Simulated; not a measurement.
# GaS/GaS/GaS (GaSe type multilayer): the gap up the ladder of methods, part 2 of 2

Wanted: a ladder of band gaps for GaS/GaS/GaS (GaSe type multilayer), from density functionals to G0W0.

Density functionals, hybrids and G0W0, plane waves, PAW. Known limits of the many-body steps: finite bands, screening cutoff and k mesh; no spin-orbit coupling in G0W0; d shells not analysed; screening cutoff under 40 eV in some runs.

So far. Step 3 (PBE+SOC on the 6×6×1 mesh): Over mesh and listed points the gap is 1.867 eV, from k = (0.033, 0.033, 0.000) to k = (0.500, 0.000, 0.000). The least direct gap found is 1.973 eV, at k = Γ. On the 6×6×1 mesh alone the same run gives 1.875 eV, so that mesh misses an edge of PBE+SOC: 1.875 − 1.867 = +0.008 eV. PBE+SOC against PBE: 1.867 − 1.869 = −0.002 eV, with the same mesh, set of files (read in its fully relativistic form for the spin-orbit run) and cutoff, and both edges at the same k points.

## (5) G0W0@PBE, 6×6×1 mesh, 942 empty bands, screening to 70 eV, PAW set soft_1 files

G0W0 replaces the xc potential by a self-energy built once from the orbitals of the start. Levels are corrected in the window of bands that the input names, at points of the mesh.

This step: G0W0 on PBE, plane waves, PAW; PAW set soft_1.

Input file input.yaml:

```yaml
crystal:
  lattice:
    - [3.5928531271, 0.0, 0.0]
    - [-1.7964265635, 3.1115020801, 0.0]
    - [0.0, 0.0, 63.4]
  atoms:
    - { symbol: Ga, position: [0.3333333333, 0.6666666667, 0.3974337625] }
    - { symbol: Ga, position: [0.3333333333, 0.6666666667, 0.3587999291] }
    - { symbol: S, position: [0.6666666667, 0.3333333333, 0.4145756687] }
    - { symbol: S, position: [0.6666666667, 0.3333333333, 0.3415912293] }
    - { symbol: Ga, position: [0.6666666667, 0.3333333333, 0.5193081373] }
    - { symbol: Ga, position: [0.6666666667, 0.3333333333, 0.4806918627] }
    - { symbol: S, position: [0.3333333333, 0.6666666667, 0.5364400293] }
    - { symbol: S, position: [0.3333333333, 0.6666666667, 0.4635599707] }
    - { symbol: Ga, position: [0.3333333333, 0.6666666667, 0.6412000709] }
    - { symbol: Ga, position: [0.3333333333, 0.6666666667, 0.6025662375] }
    - { symbol: S, position: [0.6666666667, 0.3333333333, 0.6584087707] }
    - { symbol: S, position: [0.6666666667, 0.3333333333, 0.5854243313] }
  periodic: [true, true, false]
kpoints:
  mp_grid: { grid: [6, 6, 1] }
hamiltonian:
  xc: pbe
  pseudopotentials: { kind: paw, paw: { folder: soft_1 } }
scf:
  occupations: { method: fixed }
  convergence: { dr2_threshold: 1.0e-10 }
gw:
  n_empty_bands: 942
  ecut_chi: 70.0
  qp_bands: [v4, c4]
  qp_kpoints: band_edges
  screening: { model: contour_deformation }
```

The run is started by

```console
> dft run input.yaml --threads 3 --pin off --max-ram 92160MiB --backend cuda --events-out ev --progress --plain --runs-dir out --devices 1 --max-vram 13GiB
```

Numbers of over 12 decimals in the logs are rounded to 6 here.

Output:

```text
GPUs: using 1 of 1 available (devices: 1).
[...]
GPU FFT provider: cuFFT
GPU libraries: cuBLAS 13.8.2, cuFFT 12.4.0, cuSOLVER 12.3.4
Crystal: 12 atoms, lattice volume = 708.759 Å³
Basis set: ecut = 420 eV, 13639 PW (Γ)
Bands: 69, of which v1, the nominal top of the filled ones, is band 57 counted from 1 (56 counted from 0)
Symmetry: 12 space group operations
[...]
k-points: 7 of 36 (time reversal used)
[...]
1    61     -2.4574    -7.7865    -3.9052   -12.3034  0.7850    -1.8396    -1.8457  root
[...]
6    58     -3.7307    -7.0930    -3.3364   -10.7194  0.7921    -3.4397    -3.4407  root
     6    59     -3.5466    -7.3211    -3.3506   -11.0087  0.7879    -3.2080    -3.2095  root
     6    60     -3.3598    -7.6111    -3.4186   -11.3723  0.7859    -3.0155    -3.0171  root
     6    61     -2.4108    -9.8635    -3.8543   -14.5706  0.7739    -1.5458    -1.5581  root
[key lines of the parts left out:]
SCF converged after 14 iterations
Free energy (F): -28118.275029 eV
Fermi energy:    -5.804598 eV
```

Elapsed: 96 s, on 1 × NVIDIA H100 80GB HBM3 (shared by 6 runs) with 3 threads of AMD EPYC 7R13 (Zen 3), shared host; peak memory 4.1 GiB; 2.5 min of CPU time.

This step gave:

```yaml
bands_summed: 999
plane_waves_in_the_screening_matrix: 1029
g0w0_gap_over_the_corrected_points: 2.714 eV
k_of_the_valence_top: 0, 0, 0
k_of_the_conduction_bottom: 0, -0.5, 0
starting_gap_on_the_mesh: 1.877 eV
z_at_the_valence_top: 0.7651
z_at_the_conduction_bottom: 0.7913
least_direct_g0w0_gap_over_the_corrected_points: 3.149 eV
```

Over all 7 irreducible mesh points the G0W0 gap is 2.714 eV, from k = Γ to k = (0.000, -0.500, 0.000). The PBE gap of this run on the mesh is 1.877 eV. The two states that bound the G0W0 gap lie that far apart at the start, so the correction of the gap is 2.714 − 1.877 = +0.837 eV. The program's warnings for this run: eigensolver not converged.

## (6) Gap and time by level

Each gap is the least one over the points named; times are wall times on shared hosts, not benchmarks. A G0W0 time includes the run's own self-consistent start. Runs with listed points see these and the mesh alone, so an edge that moves elsewhere is missed. Rows marked * are further runs, not shown as steps, whose inputs differ from the G0W0 step on the same start in the columns given; solver thresholds can differ too. Symmetry makes (0.500, 0.000, 0.000) and (0.000, -0.500, 0.000) one point.

```
    level   mesh       files, cutoff  bands summed, screening                         points  gap (eV)            valence top       conduction bottom  least direct gap (eV)   time
      PBE  6×6×1  soft_1 PAW, 420 eV                        -                  mesh and path     1.869  (0.033, 0.033, 0.000)   (0.500, 0.000, 0.000)                  1.975   10 s
  PBE+SOC  6×6×1  soft_1 PAW, 420 eV                        -         mesh and listed points     1.867  (0.033, 0.033, 0.000)   (0.500, 0.000, 0.000)                  1.973  8.4 s
    HSE06  6×6×1  soft_1 PAW, 420 eV                        -         mesh and listed points     2.577  (0.033, 0.033, 0.000)   (0.500, 0.000, 0.000)                  2.959   91 s
G0W0@PBE*  6×6×1  soft_1 PAW, 420 eV               433, 38 eV  all 7 irreducible mesh points     2.575                      Γ  (0.000, -0.500, 0.000)                  3.107   41 s
 G0W0@PBE  6×6×1  soft_1 PAW, 420 eV               999, 70 eV  all 7 irreducible mesh points     2.714                      Γ  (0.000, -0.500, 0.000)                  3.149   96 s
```

## (7) Results

| Item | Value |
| --- | --- |
| PBE, over mesh and path | 1.869 eV |
| PBE+SOC, over mesh and listed points | 1.867 eV |
| HSE06, over mesh and listed points | 2.577 eV |
| G0W0@PBE (999 bands, 6×6×1), over all 7 irreducible mesh points | 2.714 eV |
| known limits | finite bands, screening cutoff and k mesh; no spin-orbit coupling in G0W0; d shells not analysed; screening cutoff under 40 eV in some runs |

The rows run from 1.867 eV (PBE+SOC) to 2.714 eV (G0W0@PBE (999 bands, 6×6×1)). They differ in bands and screening cutoff of G0W0 and the points over which the gap was sought as well as in level, so only pairs that share these are like for like. PBE+SOC against PBE: 1.867 − 1.869 = −0.002 eV, with the same mesh, set of files (read in its fully relativistic form for the spin-orbit run) and cutoff, and both edges at the same k points. The spin-orbit run sees mesh and listed points alone, so its gap is an upper bound: the coupling can move an edge off these points, the more so as this crystal has no centre of inversion, and the change over the zone, its sign included where it is small, is not known. HSE06 against PBE: 2.577 − 1.869 = +0.708 eV, with the same mesh, files and cutoff, and both edges at the same k points. G0W0@PBE (999 bands, 6×6×1) moves the gap of its own start on the mesh by 2.714 − 1.877 = +0.837 eV, between the same two levels. Over mesh and path, PBE puts the valence top at k = (0.033, 0.033, 0.000), where no G0W0 correction was computed. The G0W0 gap over the whole zone is therefore not known from this run; at its settings it can only be equal to or under the 2.714 eV found, and no correction is carried over from another point. For the start itself the gap is 1.869 eV over mesh and path and 1.877 eV on the mesh of the G0W0 run. What spin-orbit coupling does to the G0W0 levels was not computed, so no sum with the G0W0 gap is formed. For G0W0@PBE: from 433 bands and 38 eV to 999 bands and 70 eV the gap moves by 2.714 − 2.575 = +0.139 eV; bands and screening cutoff rise together, so their parts are not told apart. Two runs can't test a law of convergence, so the limit is not known. For G0W0@PBE (999 bands, 6×6×1): the program's warnings for this run: eigensolver not converged. The G0W0 runs are scalar-relativistic. One-shot GW is known to converge slowly in bands for compounds with shallow d shells. The cell holds Ga; the filling of the d shell and its place against the gap were not analysed here. No pair of G0W0 runs that differ in the mesh alone is shown (6×6×1 is a supercell whose nearest images lie 22 Å apart), so the error from the mesh is not known here. G0W0 is shown with one set of atomic data (soft_1 PAW), so the error from the files is not known here. A screening cutoff under 40 eV is crude: G0W0@PBE with 433 bands at 38 eV.

[Paths, hosts, dates, memory and timing lines, banners, echoed tables and standing remarks are left out of the program output.]

[Logs are printed without paths, hosts, clocks, repeated set-up lines and the standing remarks that a program may print on its own settings, such as how far it seeks lower states.]

[Runs of the session that timed out or met a known fault of the program may be left out.]

[Cells called generated may have been cut or substituted from an entry of the Crystallography Open Database or the Materials Project.]

[Hosts, paths, dates, database ids (printed as entryN), source tags and the programs' standing remarks are cut or masked in the printed files.]
